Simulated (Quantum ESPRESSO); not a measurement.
# SnO2(110), rutile, stepped through the number of trilayers, part 2 of 12

Wanted: a table for SnO2(110), rutile against the number of trilayers, and what can be fitted to it.

Quantum ESPRESSO 7.5; plane-wave DFT, PBE, GBRV ultrasoft pseudopotentials.

So far. Step 2 (Relaxing cell and ions of the reference):  The last row is no step: it is a fresh SCF in the final cell with a new plane-wave basis, +20 meV from the row before. The relaxed cell has a = 4.809, c = 3.234 Å (conventional setting).

## Step 3: Self-consistent run of the reference

A bulk run at that cell gives the reference energy and levels.

The input, ref.bulk.in:

```
&control
  prefix = 'ref.bulk'
  outdir = './out'
  pseudo_dir = './pseudo'
  calculation = 'scf'
  tprnfor = .true.
/
&system
  ibrav = 0
  nat = 12
  ntyp = 2
  ecutwfc = 40
  ecutrho = 200
  occupations = 'smearing'
  smearing = 'fd'
  degauss = 0.002
  nbnd = 56
/
&electrons
  conv_thr = 1e-09
  mixing_beta = 0.4
  electron_maxstep = 120
/
ATOMIC_SPECIES
  Sn  118.7100  sn_pbe_v1.4.uspp.F.UPF
  O   15.9990  o_pbe_v1.2.uspp.F.UPF
CELL_PARAMETERS angstrom
  3.23390932600000 0.00000000000000 0.00000000000000
  0.00000000000000 6.80079986300000 0.00000000000000
  0.00000000000000 0.00000000000000 6.80080010700000
ATOMIC_POSITIONS crystal
  Sn  0.000000000000 0.000000000000 0.000000000000
  Sn  0.000000000000 0.500000000000 0.500000000000
  Sn  0.500000000000 0.000000000000 0.500000000000
  Sn  0.500000000000 0.500000000000 0.000000000000
  O   0.000000000000 0.000000000000 0.306381065400
  O   0.000000000000 0.500000000000 0.806381062100
  O   0.000000000000 0.000000000000 0.693618934600
  O   0.000000000000 0.500000000000 0.193618937900
  O   0.500000000000 0.306381079200 0.500000000000
  O   0.500000000000 0.806381075400 0.000000000000
  O   0.500000000000 0.693618920800 0.500000000000
  O   0.500000000000 0.193618924600 0.000000000000
K_POINTS automatic
  7 4 4 0 0 0
```

Started as:

```sh
$ OMP_NUM_THREADS=1 mpirun -n 8 pw.x -nk 4 -in ref.bulk.in > ref.bulk.out
```

Output:

```text
[banner, memory and clock lines left out]
Program PWSCF v.7.5 starts
[citation notice left out]

[...]
Message from routine setup:
[...]
bravais-lattice index     =            0
     lattice parameter (alat)  =       6.1112  a.u.
     unit-cell volume          =    1009.3562 (a.u.)^3
     number of atoms/cell      =           12
     number of atomic types    =            2
     number of electrons       =       104.00
     number of Kohn-Sham states=           56
     kinetic-energy cutoff     =      40.0000  Ry
     charge density cutoff     =     200.0000  Ry
     scf convergence threshold =      1.0E-09
     mixing beta               =       0.4000
     number of iterations used =            8  plain     mixing
     Exchange-correlation= SLA  PW   PBE  PBE
                           (   1   4   3   4   0   0   0)

[...]
PseudoPot. # 1 for Sn read from file:
     ./pseudo/sn_pbe_v1.4.uspp.F.UPF
     Pseudo is Ultrasoft + core correction, Zval = 14.0
     Generated by new atomic code, or converted to UPF format
     Using radial grid of  891 points,  6 beta functions with:
                l(1) =   0
                l(2) =   0
                l(3) =   1
                l(4) =   1
                l(5) =   2
                l(6) =   2
     Q(r) pseudized with  8 coefficients,  rinner =    1.350   1.350   1.350
                                                       1.350   1.350

     PseudoPot. # 2 for O  read from file:
     ./pseudo/o_pbe_v1.2.uspp.F.UPF
     Pseudo is Ultrasoft + core correction, Zval =  6.0
     Generated by new atomic code, or converted to UPF format
     Using radial grid of  737 points,  5 beta functions with:
                l(1) =   0
                l(2) =   0
                l(3) =   1
                l(4) =   1
                l(5) =   2
     Q(r) pseudized with  8 coefficients,  rinner =    0.900   0.900   0.900
                                                       0.900   0.900

     atomic species   valence    mass     pseudopotential
     Sn               14.00   118.71000     Sn( 1.00)
     O                 6.00    15.99900     O ( 1.00)

      8 Sym. Ops., with inversion, found

[...]
number of k points=    36  Fermi-Dirac smearing, width (Ry)=  0.0020
[...]
Dense  grid:    48147 G-vectors     FFT dimensions: (  27,  60,  60)

     Smooth grid:    34557 G-vectors     FFT dimensions: (  25,  54,  54)

     Check: negative core charge=   -0.000002

     Initial potential from superposition of free atoms

     starting charge      99.9998, renormalised to     104.0000
     Starting wfcs are   68 randomized atomic wfcs

     per-process dynamical memory:    46.4 Mb

     Self-consistent Calculation

     iteration #  1     ecut=    40.00 Ry     beta= 0.40
     Davidson diagonalization with overlap
     ethr =  1.00E-02,  avg # of iterations =  2.0

     total energy              =    -894.88635714 Ry
     estimated scf accuracy    <       3.40990807 Ry

     iteration #  2     ecut=    40.00 Ry     beta= 0.40
[...]
total energy              =    -895.58929787 Ry
     estimated scf accuracy    <       0.28875914 Ry

     iteration #  3     ecut=    40.00 Ry     beta= 0.40
[...]
total energy              =    -895.59950859 Ry
     estimated scf accuracy    <       0.05597030 Ry

     iteration #  4     ecut=    40.00 Ry     beta= 0.40
[...]
total energy              =    -895.60585645 Ry
     estimated scf accuracy    <       0.00612109 Ry

     iteration #  5     ecut=    40.00 Ry     beta= 0.40
[...]
total energy              =    -895.60675449 Ry
     estimated scf accuracy    <       0.00140750 Ry

     iteration #  6     ecut=    40.00 Ry     beta= 0.40
[...]
total energy              =    -895.60733153 Ry
     estimated scf accuracy    <       0.00035632 Ry

[...]
iteration # 10     ecut=    40.00 Ry     beta= 0.40
[...]
total energy              =    -895.60731488 Ry
     estimated scf accuracy    <       0.00000051 Ry

     iteration # 11     ecut=    40.00 Ry     beta= 0.40
[...]
total energy              =    -895.60731498 Ry
     estimated scf accuracy    <          3.5E-09 Ry

     iteration # 12     ecut=    40.00 Ry     beta= 0.40
[...]
total energy              =    -895.60731499 Ry
     estimated scf accuracy    <          2.0E-09 Ry

     iteration # 13     ecut=    40.00 Ry     beta= 0.40
[...]
End of self-consistent calculation

          k = 0.0000 0.0000 0.0000 (  4289 PWs)   bands (ev):

   -12.1618 -11.9182 -11.9182 -11.4899 -11.2930 -11.2694 -11.2694 -11.2643
   -11.2643 -11.2622 -11.2622 -11.1940 -11.1658 -11.1234 -11.1234 -11.0939
   -11.0572 -11.0572 -11.0562 -11.0562  -9.7741  -8.1343  -8.1343  -8.1269
    -8.1269  -8.0259  -8.0259  -6.4608   0.9026   3.3934   3.3934   4.9832
     4.9832   5.0913   5.1484   5.1484   5.9683   5.9828   5.9828   6.9390
     6.9429   7.0235   7.0235   7.5772   7.5772   7.6499   7.6499   8.0487
     8.0487   8.1776   8.1776   8.9059   9.6779  13.2753  13.2753  15.0280

          k = 0.0000 0.0000 0.1189 (  4310 PWs)   bands (ev):

   -12.1216 -11.9488 -11.8507 -11.5380 -11.2918 -11.2753 -11.2688 -11.2640
   -11.2626 -11.2601 -11.2586 -11.2259 -11.1597 -11.1297 -11.1191 -11.0982
   -11.0613 -11.0606 -11.0571 -11.0564  -9.6768  -8.8364  -8.1184  -8.1168
    -8.0472  -8.0417  -7.3914  -6.5263   1.1116   2.7170   3.5229   4.5686
     4.9882   5.1094   5.2017   5.7380   5.8229   6.0980   6.1261   6.7561
     6.8626   7.1486   7.1545   7.5697   7.5877   7.6344   7.6391   7.6942
     8.0727   8.1628   8.1655   8.7645  10.4878  12.8590  13.4605  14.3929

[...]
the Fermi energy is     9.2923 ev

!    total energy              =    -895.60731499 Ry
     estimated scf accuracy    <          4.9E-10 Ry
     smearing contrib. (-TS)   =      -0.00000000 Ry
     internal energy E=F+TS    =    -895.60731499 Ry

     The total energy is F=E-TS. E is the sum of the following terms:
     one-electron contribution =    -275.53266990 Ry
     hartree contribution      =     217.39351696 Ry
     xc contribution           =    -231.49346756 Ry
     ewald contribution        =    -605.97469448 Ry

     convergence has been achieved in  13 iterations

     Forces acting on atoms (cartesian axes, Ry/au):

     atom    1 type  1   force =     0.00000000    0.00000000    0.00000000
     atom    2 type  1   force =     0.00000000    0.00000000    0.00000000
     atom    3 type  1   force =     0.00000000    0.00000000    0.00000000
     atom    4 type  1   force =     0.00000000    0.00000000    0.00000000
     atom    5 type  2   force =     0.00000000    0.00000000   -0.00005593
     atom    6 type  2   force =     0.00000000    0.00000000   -0.00005582
     atom    7 type  2   force =     0.00000000    0.00000000    0.00005593
     atom    8 type  2   force =     0.00000000    0.00000000    0.00005582
     atom    9 type  2   force =     0.00000000   -0.00005536    0.00000000
     atom   10 type  2   force =     0.00000000   -0.00005525    0.00000000
     atom   11 type  2   force =     0.00000000    0.00005536   -0.00000000
     atom   12 type  2   force =     0.00000000    0.00005525    0.00000000

     Total force =     0.000157     Total SCF correction =     0.000003

[...]
```

Elapsed: 34 s, on 8 MPI ranks of Arm Neoverse V2, shared host; peak memory 0.76 GiB.

Read from the output:

| Property | Result |
| --- | --- |
| free energy | -12185.3583 eV |
| valence top, on the run's zero | 8.906 eV |
| conduction bottom, on the run's zero | 9.678 eV |
| gap by band count | 0.7720 eV |

[end of part 2 of 12]

[Logs are printed without paths, hosts, clocks, repeated set-up lines and the standing remarks that a program may print on its own settings, such as how far it seeks lower states.]

[Hosts, paths, dates, database ids (printed as entryN), source tags and the programs' standing remarks are cut or masked in the printed files.]

[Maps of the electrostatic potential energy from the unnamed code leave out the sawtooth potential of an applied field or a dipole correction, so their vacuum need not be flat; planar profiles and work functions include it.]
